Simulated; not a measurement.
# K on Mo(110): change of the work function, part 2 of 3

Wanted: Δφ(θ) for K/Mo(110), starting from the hollow site.

Plane-wave DFT, PBE, built-in PAW.

So far, work function, upper face (eV): step 2 (the clean slab) 4.60.

## Step 3: The covered slab, k-mesh 4×4×1, coverage 0.111 ML

System of this step: KMo36 (K/Mo(110)). The cell holds 37 atoms: 36 Mo and 1 K. Cell: a = 8.184 Å, b = 8.184 Å, c = 27.974 Å, α = 90.0°, β = 90.0°, γ = 70.5°. Vacuum lies along c.

The clean slab as it ended is repeated in the plane and the adsorbate is set on one face; the cell's size fixes the coverage, and the k-mesh shrinks with it to keep the sampling density about even. Adsorbate and upper layers relax, since the dipole depends on the height.

Contents of input.yaml:

```yaml
crystal:
  lattice:
    - [6.6821590821, -4.725, 0.0]
    - [6.6821590821, 4.725, 0.0]
    - [0.0, 0.0, 27.9738267949]
  atoms:
    - { symbol: Mo, position: [0.0, 0.0, 0.3217293103] }
    - { symbol: Mo, position: [0.1666666667, 0.1666666667, 0.4013532522] }
    - { symbol: Mo, position: [0.0, 0.0, 0.481771987] }
    - { symbol: Mo, position: [0.1666666667, 0.1666666667, 0.5584919775] }
    - { symbol: Mo, position: [0.0, 0.3333333333, 0.3217293103] }
    - { symbol: Mo, position: [0.1666666667, 0.5, 0.4013532522] }
    - { symbol: Mo, position: [0.0, 0.3333333333, 0.481771987] }
    - { symbol: Mo, position: [0.1666666667, 0.5, 0.5584919775] }
    - { symbol: Mo, position: [0.0, 0.6666666667, 0.3217293103] }
    - { symbol: Mo, position: [0.1666666667, 0.8333333333, 0.4013532522] }
    - { symbol: Mo, position: [0.0, 0.6666666667, 0.481771987] }
    - { symbol: Mo, position: [0.1666666667, 0.8333333333, 0.5584919775] }
    - { symbol: Mo, position: [0.3333333333, 0.0, 0.3217293103] }
    - { symbol: Mo, position: [0.5, 0.1666666667, 0.4013532522] }
    - { symbol: Mo, position: [0.3333333333, 0.0, 0.481771987] }
    - { symbol: Mo, position: [0.5, 0.1666666667, 0.5584919775] }
    - { symbol: Mo, position: [0.3333333333, 0.3333333333, 0.3217293103] }
    - { symbol: Mo, position: [0.5, 0.5, 0.4013532522] }
    - { symbol: Mo, position: [0.3333333333, 0.3333333333, 0.481771987] }
    - { symbol: Mo, position: [0.5, 0.5, 0.5584919775] }
    - { symbol: Mo, position: [0.3333333333, 0.6666666667, 0.3217293103] }
    - { symbol: Mo, position: [0.5, 0.8333333333, 0.4013532522] }
    - { symbol: Mo, position: [0.3333333333, 0.6666666667, 0.481771987] }
    - { symbol: Mo, position: [0.5, 0.8333333333, 0.5584919775] }
    - { symbol: Mo, position: [0.6666666667, 0.0, 0.3217293103] }
    - { symbol: Mo, position: [0.8333333333, 0.1666666667, 0.4013532522] }
    - { symbol: Mo, position: [0.6666666667, 0.0, 0.481771987] }
    - { symbol: Mo, position: [0.8333333333, 0.1666666667, 0.5584919775] }
    - { symbol: Mo, position: [0.6666666667, 0.3333333333, 0.3217293103] }
    - { symbol: Mo, position: [0.8333333333, 0.5, 0.4013532522] }
    - { symbol: Mo, position: [0.6666666667, 0.3333333333, 0.481771987] }
    - { symbol: Mo, position: [0.8333333333, 0.5, 0.5584919775] }
    - { symbol: Mo, position: [0.6666666667, 0.6666666667, 0.3217293103] }
    - { symbol: Mo, position: [0.8333333333, 0.8333333333, 0.4013532522] }
    - { symbol: Mo, position: [0.6666666667, 0.6666666667, 0.481771987] }
    - { symbol: Mo, position: [0.8333333333, 0.8333333333, 0.5584919775] }
    - { symbol: K, position: [0.28, 0.28, 0.6782706897] }
kpoints:
  mp_grid: { grid: [4, 4, 1] }
hamiltonian:
  xc: pbe
scf:
  occupations: { method: fermi_dirac, width: 0.1 }
  convergence: { dr2_threshold: 1.0e-08 }
efield:
  axis: 3
  dipole_correction: true
  ramp_position: 0.97
  ramp_width: 0.06
relax:
  f_tol: 0.02
  max_steps: 60
  constraints:
    - { sites: [0, 1, 4, 5, 8, 9, 12, 13, 16, 17, 20, 21, 24, 25, 28, 29, 32, 33] }
output:
  write_potential: true
  write_density: true
  volumetric_format: npy
```

Started as:

```bash
dft run input.yaml --threads 4 --pin off --max-ram 16384MiB --backend cpu --events-out ev --progress --plain --runs-dir out
```

Numbers of over 12 decimals in the logs are rounded to 6 here.

The program printed:

```text
[...]
Crystal: 37 atoms, lattice volume = 1766.447 Å³
Basis set: ecut = 420 eV, 34593 PW (Γ), exchange–correlation on 120×120×384 points (8 copies of the dense FFT grid, shifted against one another)
Bands: 308, of which v1, the nominal top of the filled ones, is band 257 counted from 1 (256 counted from 0)
Symmetry: 2 space group operations
[...]
k-points: 7 of 16 (time reversal used)
[...]
SCF iter   1: F=—  HF=-179934.161161 eV  |F-HF|=—  |Δ(HF+E_count)|=         —  Δρ=5.75e-3  dr2=1.90e1  ethr=1.77e-3  p=1.338 e·Å  D=1.37e-1 V/Å  ΔV_dip=-3.83 eV  dr2_dipole=9.98e0  V_vac-E_F(+/−)=1.13/4.97 eV  ⟨swp⟩=11.1  Hψ=11251  notcnv=0
[...]
SCF iter  10: F=-179933.840120 eV  HF=-179933.840120 eV  |F-HF|=2.03e-8  |Δ(HF+E_count)|=   5.47e-8  Δρ=3.86e-7  dr2=3.66e-9  ethr=1.95e-12  p=0.982 e·Å  D=1.01e-1 V/Å  ΔV_dip=-2.81 eV  dr2_dipole=1.76e-11  V_vac-E_F(+/−)=1.86/4.68 eV  ⟨swp⟩=11.6  Hψ=16028  notcnv=0
SCF 1 converged in 10 iterations: F = -179933.840120 eV  dr2 = 3.66e-9
[...]
relax step   1: F+E_penalty+E_count = -179933.84012004 eV  Δ(F+E_penalty+E_count) = +0.000e0 eV  max|allowed force component| = 3.634e-1 eV/Å  Δτ_max = 0.0000 Å  (10 SCF iters, accepted)
[...]
SCF iter   9: F=-179933.857437 eV  HF=-179933.857437 eV  |F-HF|=2.82e-9  |Δ(HF+E_count)|=   3.33e-8  Δρ=3.20e-7  dr2=3.04e-9  ethr=1.95e-12  p=0.946 e·Å  D=9.69e-2 V/Å  ΔV_dip=-2.71 eV  dr2_dipole=6.96e-11  V_vac-E_F(+/−)=1.97/4.68 eV  ⟨swp⟩=11.1  Hψ=15325  notcnv=0
SCF 2 converged in 9 iterations: F = -179933.857437 eV  dr2 = 3.04e-9
[...]
relax step   2: F+E_penalty+E_count = -179933.85743739 eV  Δ(F+E_penalty+E_count) = -1.732e-2 eV  max|allowed force component| = 2.767e-1 eV/Å  Δτ_max = 0.0790 Å  (9 SCF iters, accepted)
SCF iter   1: F=—  HF=-179933.892351 eV  |F-HF|=—  |Δ(HF+E_count)|=         —  Δρ=1.22e-3  dr2=5.69e-2  ethr=1.26e-4  p=0.946 e·Å  D=9.69e-2 V/Å  ΔV_dip=-2.71 eV  dr2_dipole=9.45e-3  V_vac-E_F(+/−)=1.97/4.68 eV  ⟨swp⟩=4.0  Hψ=4320  notcnv=0
[...]
SCF iter   9: F=-179933.893353 eV  HF=-179933.893353 eV  |F-HF|=3.84e-9  |Δ(HF+E_count)|=   1.68e-8  Δρ=2.47e-7  dr2=2.78e-9  ethr=1.95e-12  p=0.908 e·Å  D=9.31e-2 V/Å  ΔV_dip=-2.60 eV  dr2_dipole=4.01e-12  V_vac-E_F(+/−)=2.07/4.68 eV  ⟨swp⟩=10.9  Hψ=14836  notcnv=0
SCF 3 converged in 9 iterations: F = -179933.893353 eV  dr2 = 2.78e-9
relax step   3: F+E_penalty+E_count = -179933.89335322 eV  Δ(F+E_penalty+E_count) = -3.592e-2 eV  max|allowed force component| = 8.134e-2 eV/Å  Δτ_max = 0.0971 Å  (9 SCF iters, accepted)
[... from here on, the SCF cycles and remarks between the steps are left out ...]
relax step   4: F+E_penalty+E_count = -179933.89648065 eV  Δ(F+E_penalty+E_count) = -3.127e-3 eV  max|allowed force component| = 3.314e-2 eV/Å  Δτ_max = 0.0625 Å  (8 SCF iters, accepted)
relax step   5: F+E_penalty+E_count = -179933.89792777 eV  Δ(F+E_penalty+E_count) = -1.447e-3 eV  max|allowed force component| = 2.842e-2 eV/Å  Δτ_max = 0.0681 Å  (8 SCF iters, accepted)
relax step   6: F+E_penalty+E_count = -179933.90004292 eV  Δ(F+E_penalty+E_count) = -2.115e-3 eV  max|allowed force component| = 2.858e-2 eV/Å  Δτ_max = 0.1348 Å  (8 SCF iters, accepted)
relax step   7: F+E_penalty+E_count = -179933.90213158 eV  Δ(F+E_penalty+E_count) = -2.089e-3 eV  max|allowed force component| = 3.793e-2 eV/Å  Δτ_max = 0.1951 Å  (8 SCF iters, accepted)
relax step   8: F+E_penalty+E_count = -179933.90374914 eV  Δ(F+E_penalty+E_count) = -1.618e-3 eV  max|allowed force component| = 2.797e-2 eV/Å  Δτ_max = 0.1939 Å  (8 SCF iters, accepted)
relax step   9: F+E_penalty+E_count = -179933.90443026 eV  Δ(F+E_penalty+E_count) = -6.811e-4 eV  max|allowed force component| = 1.451e-2 eV/Å  Δτ_max = 0.0753 Å  (8 SCF iters, accepted)
relax step  10: F+E_penalty+E_count = -179933.90420299 eV  Δ(F+E_penalty+E_count) = +2.273e-4 eV  max|allowed force component| = 2.225e-2 eV/Å  Δτ_max = 0.0265 Å  (7 SCF iters, rejected (line search))
SCF iter   1: F=—  HF=-179933.901716 eV  |F-HF|=—  |Δ(HF+E_count)|=         —  Δρ=2.95e-4  dr2=1.08e-3  ethr=2.43e-6  p=0.890 e·Å  D=9.11e-2 V/Å  ΔV_dip=-2.55 eV  dr2_dipole=3.02e-5  V_vac-E_F(+/−)=2.13/4.68 eV  ⟨swp⟩=3.0  Hψ=3794  notcnv=0
[...]
SCF iter   6: F=-179933.904555 eV  HF=-179933.904555 eV  |F-HF|=1.17e-8  |Δ(HF+E_count)|=   8.95e-8  Δρ=4.98e-7  dr2=6.90e-9  ethr=1.95e-12  p=0.887 e·Å  D=9.09e-2 V/Å  ΔV_dip=-2.54 eV  dr2_dipole=1.23e-10  V_vac-E_F(+/−)=2.14/4.68 eV  ⟨swp⟩=8.6  Hψ=16647  notcnv=0
SCF 11 converged in 6 iterations: F = -179933.904555 eV  dr2 = 6.90e-9
relax step  11: F+E_penalty+E_count = -179933.90455529 eV  Δ(F+E_penalty+E_count) = -1.250e-4 eV  max|allowed force component| = 6.477e-3 eV/Å  Δτ_max = 0.0074 Å  (6 SCF iters, accepted)
NSCF: frozen V_eff on 7 k-points
[...]
SCF converged after 6 iterations
Free energy (F): -179933.904555 eV
[...]
Internal energy: -179932.861968 eV  (E = F + TS)
E sigma→0 (E₀):  -179933.383262 eV
Entropy (-TS):   -1.042587 eV (-28.178 meV/atom)
Fermi energy:    4.636013 eV
Dipole field:    D = 0.090913 V/Å  (p = 0.887491 e·Å, saw-weighted, corrected)
Work function:   Φ+ = 2.1350 eV   Φ− = 4.6781 eV
[...]
--- Forces (eV/Å), atoms counted from 1 ---
  atom   1  Mo    -0.00175706     0.00000000     0.50114282
  atom   2  Mo    -0.01709618     0.00000000    -0.51369604
  atom   3  Mo    -0.00497546     0.00000000     0.00083593
  atom   4  Mo    -0.00158296     0.00000000     0.00369402
  atom   5  Mo    -0.00032807    -0.00234113     0.49918354
  atom   6  Mo    -0.00053242     0.00208961    -0.49387865
  atom   7  Mo    -0.00161082     0.00517625    -0.00079768
  atom   8  Mo     0.00083897     0.00162347     0.00129192
  atom   9  Mo     0.00009743    -0.00533095     0.50083126
  atom  10  Mo    -0.00089508    -0.00264031    -0.50058452
  atom  11  Mo    -0.00012452     0.00450480     0.00163995
  atom  12  Mo    -0.00019243    -0.00034094    -0.00068735
  atom  13  Mo    -0.00032807     0.00234113     0.49918354
  atom  14  Mo    -0.00053242    -0.00208961    -0.49387865
  atom  15  Mo    -0.00161082    -0.00517625    -0.00079768
  atom  16  Mo     0.00083897    -0.00162347     0.00129192
  atom  17  Mo    -0.00002364     0.00000000     0.49012238
  atom  18  Mo     0.01634975     0.00000000    -0.51214328
  atom  19  Mo     0.00647736     0.00000000    -0.00018393
  atom  20  Mo    -0.00046571     0.00000000    -0.00273891
  atom  21  Mo     0.00035346    -0.00248991     0.49915196
  atom  22  Mo     0.00058591     0.00278397    -0.50033015
  atom  23  Mo     0.00294621    -0.00183239     0.00142079
  atom  24  Mo    -0.00094924    -0.00238703    -0.00099459
  atom  25  Mo     0.00009743     0.00533095     0.50083126
  atom  26  Mo    -0.00089508     0.00264031    -0.50058452
  atom  27  Mo    -0.00012452    -0.00450480     0.00163995
  atom  28  Mo    -0.00019243     0.00034094    -0.00068735
  atom  29  Mo     0.00035346     0.00248991     0.49915196
  atom  30  Mo     0.00058591    -0.00278397    -0.50033015
  atom  31  Mo     0.00294621     0.00183239     0.00142079
  atom  32  Mo    -0.00094924     0.00238703    -0.00099459
  atom  33  Mo     0.00176814     0.00000000     0.50127932
  atom  34  Mo    -0.00008028     0.00000000    -0.48172454
  atom  35  Mo     0.00221339     0.00000000     0.00174408
  atom  36  Mo    -0.00095466     0.00000000    -0.00217148
  atom  37  K     -0.00027754     0.00000000     0.00132595
  max |Σ_I F_I| component: 2.60e-5 eV/Å
--- Band table (eV; the first three rows and the last of 7) ---
  k-point 0: bands = [... 253 lower, 4.4287, 4.5363, 4.7514, 4.7681, 4.9710, 4.9875, 5.0185, 5.2272, ... 47 higher]
  k-point 1: bands = [... 253 lower, 4.5637, 4.6306, 4.8590, 4.8640, 4.9345, 4.9577, 4.9769, 5.0393, ... 47 higher]
  k-point 2: bands = [... 253 lower, 4.4887, 4.6117, 4.6203, 4.6827, 4.7259, 4.7284, 4.7527, 4.9398, ... 47 higher]
  k-point 6: bands = [... 253 lower, 4.1783, 4.1880, 4.2048, 4.2114, 4.3336, 4.3728, 4.4491, 4.4582, ... 47 higher]
--- Relaxed structure (11 steps of the walk, 10 accepted, 0 SCFs on fresh bases) ---
  F+E_penalty+E_count = -179933.90455529 eV   max|allowed force component| = 6.477e-3 eV/Å
  atoms:
    - { symbol: Mo, position: [0.0, 0.0, 0.3217293103] }
    - { symbol: Mo, position: [0.1666666667, 0.1666666667, 0.401353] }
    - { symbol: Mo, position: [4.3620662730197996e-5, 4.3620662730197996e-5, 0.481700] }
    - { symbol: Mo, position: [0.166289, 0.166289, 0.558914] }
    - { symbol: Mo, position: [2.7755575615628914e-17, 0.333333, 0.3217293103] }
    - { symbol: Mo, position: [0.166667, 0.5, 0.401353] }
    - { symbol: Mo, position: [-0.000629391, 0.333159, 0.481588] }
    - { symbol: Mo, position: [0.166452, 0.500201, 0.558020] }
    - { symbol: Mo, position: [0.0, 0.6666666667, 0.3217293103] }
    - { symbol: Mo, position: [0.166667, 0.8333333333, 0.401353] }
    - { symbol: Mo, position: [-0.000342225, 0.667003, 0.481475] }
    - { symbol: Mo, position: [0.167229, 0.832965, 0.559250] }
    - { symbol: Mo, position: [0.333333, 2.7755575615628914e-17, 0.3217293103] }
    - { symbol: Mo, position: [0.5, 0.166667, 0.401353] }
    - { symbol: Mo, position: [0.333159, -0.000629391, 0.481588] }
    - { symbol: Mo, position: [0.500201, 0.166452, 0.558020] }
    - { symbol: Mo, position: [0.333333, 0.333333, 0.3217293103] }
    - { symbol: Mo, position: [0.5, 0.5, 0.401353] }
    - { symbol: Mo, position: [0.333303, 0.333303, 0.481354] }
    - { symbol: Mo, position: [0.500408, 0.500408, 0.558918] }
    - { symbol: Mo, position: [0.3333333333, 0.666667, 0.3217293103] }
    - { symbol: Mo, position: [0.500000, 0.833333, 0.401353] }
    - { symbol: Mo, position: [0.333455, 0.667327, 0.481585] }
    - { symbol: Mo, position: [0.499424, 0.833727, 0.559253] }
    - { symbol: Mo, position: [0.6666666667, 0.0, 0.3217293103] }
    - { symbol: Mo, position: [0.8333333333, 0.166667, 0.401353] }
    - { symbol: Mo, position: [0.667003, -0.000342225, 0.481475] }
    - { symbol: Mo, position: [0.832965, 0.167229, 0.559250] }
    - { symbol: Mo, position: [0.666667, 0.3333333333, 0.3217293103] }
    - { symbol: Mo, position: [0.833333, 0.500000, 0.401353] }
    - { symbol: Mo, position: [0.667327, 0.333455, 0.481585] }
    - { symbol: Mo, position: [0.833727, 0.499424, 0.559253] }
    - { symbol: Mo, position: [0.6666666667, 0.6666666667, 0.3217293103] }
    - { symbol: Mo, position: [0.8333333333, 0.8333333333, 0.401353] }
    - { symbol: Mo, position: [0.666628, 0.666628, 0.481700] }
    - { symbol: Mo, position: [0.833342, 0.833342, 0.558637] }
    - { symbol: K, position: [0.333799, 0.333799, 0.670135] }
```

Run time: 24 min. Hardware: 4 threads of Arm Neoverse V2, shared host; peak memory 9.8 GiB.

Relaxation path:

```csv
step,energy less that of the first step (eV),largest force component (eV/Å)
1,0.0000,0.3634
2,-0.0173,0.2767
3,-0.0532,0.0813
4,-0.0564,0.0331
5,-0.0578,0.0284
6,-0.0599,0.0286
7,-0.0620,0.0379
8,-0.0636,0.0280
9,-0.0643,0.0145
10,-0.0641,0.0223
11,-0.0644,0.0065
```

Relaxation step 10 was tried and not accepted.

Forces are held to the 2 operations that the run works with; a distortion that breaks them can't arise in this run.

The atoms that moved most (Å):

```
atom      dx      dy      dz  length
 K37   0.719   0.000  -0.228   0.754
Mo24  -0.001   0.005   0.021   0.022
Mo32  -0.001  -0.005   0.021   0.022
Mo12   0.001  -0.004   0.021   0.022
Mo28   0.001   0.004   0.021   0.022
Mo16   0.000  -0.002  -0.013   0.013
 Mo8   0.000   0.002  -0.013   0.013
Mo20   0.005   0.000   0.012   0.013
```

Final coordinates:

```xyz
37
Lattice="6.6822 -4.7250 0.0000 6.6822 4.7250 0.0000 0.0000 0.0000 27.9738" Properties=species:S:1:pos:R:3
Mo    0.0000    0.0000    9.0000
Mo    2.2274    0.0000   11.2274
Mo    0.0006    0.0000   13.4750
Mo    2.2223    0.0000   15.6350
Mo    2.2274    1.5750    9.0000
Mo    4.4548    1.5750   11.2274
Mo    2.2220    1.5771   13.4719
Mo    4.4547    1.5770   15.6100
Mo    4.4548    3.1500    9.0000
Mo    6.6822    3.1500   11.2274
Mo    4.4547    3.1532   13.4687
Mo    6.6835    3.1456   15.6444
Mo    2.2274   -1.5750    9.0000
Mo    4.4548   -1.5750   11.2274
Mo    2.2220   -1.5771   13.4719
Mo    4.4547   -1.5770   15.6100
Mo    4.4548    0.0000    9.0000
Mo    6.6822    0.0000   11.2274
Mo    4.4544    0.0000   13.4653
Mo    6.6876    0.0000   15.6351
Mo    6.6822    1.5750    9.0000
Mo    8.9095    1.5750   11.2274
Mo    6.6874    1.5775   13.4718
Mo    8.9083    1.5796   15.6445
Mo    4.4548   -3.1500    9.0000
Mo    6.6822   -3.1500   11.2274
Mo    4.4547   -3.1532   13.4687
Mo    6.6835   -3.1456   15.6444
Mo    6.6822   -1.5750    9.0000
Mo    8.9095   -1.5750   11.2274
Mo    6.6874   -1.5775   13.4718
Mo    8.9083   -1.5796   15.6445
Mo    8.9095    0.0000    9.0000
Mo   11.1369    0.0000   11.2274
Mo    8.9090    0.0000   13.4750
Mo   11.1370    0.0000   15.6272
K     4.4610    0.0000   18.7462
```

Numbers from this step:

| Item | Value |
| --- | --- |
| energy at zero smearing | -179933.3833 eV |
| work function, upper face | 2.135 eV |
| work function, lower face | 4.678 eV |
| dipole along the normal | 0.8875 e·Å |
| step between the vacuum levels | -2.543 eV |

Running mean over 2.227 Å of the planar mean; the ramp of the sawtooth is left out. Electron's electrostatic potential energy less the Fermi level against z:

| z (Å) | electron's electrostatic potential energy less the Fermi level (eV) |
| --- | --- |
| 4 | 4.68 |
| 5 | 4.67 |
| 6 | 4.54 |
| 7 | 3.20 |
| 8 | -6.00 |
| 9 | -12.4 |
| 10 | -12.7 |
| 11 | -12.9 |
| 12 | -12.8 |
| 13 | -12.9 |
| 14 | -13.3 |
| 15 | -13.2 |
| 16 | -11.5 |
| 17 | -1.94 |
| 18 | 2.20 |
| 19 | 1.68 |
| 20 | 1.82 |
| 21 | 2.11 |
| 22 | 2.13 |
| 23 | 2.13 |
| 24 | 2.13 |

The relaxation took 11 steps and lowered the energy by 0.064 eV; the largest force on the free atoms ends at 0.0065 eV/Å.

The covered face has 2.13 eV, -2.46 eV against the clean one; the bare back face has moved by -0.02 eV, a measure of how thin the slab is.

(Part 2 of 3 ends here.)

[Logs are printed without paths, hosts, clocks, repeated set-up lines and the standing remarks that a program may print on its own settings, such as how far it seeks lower states.]

[Hosts, paths, dates, database ids (printed as entryN), source tags and the programs' standing remarks are cut or masked in the printed files.]

[Maps of the electrostatic potential energy from the program leave out the sawtooth potential of an applied field or a dipole correction, so their vacuum need not be flat; planar profiles and work functions include it.]
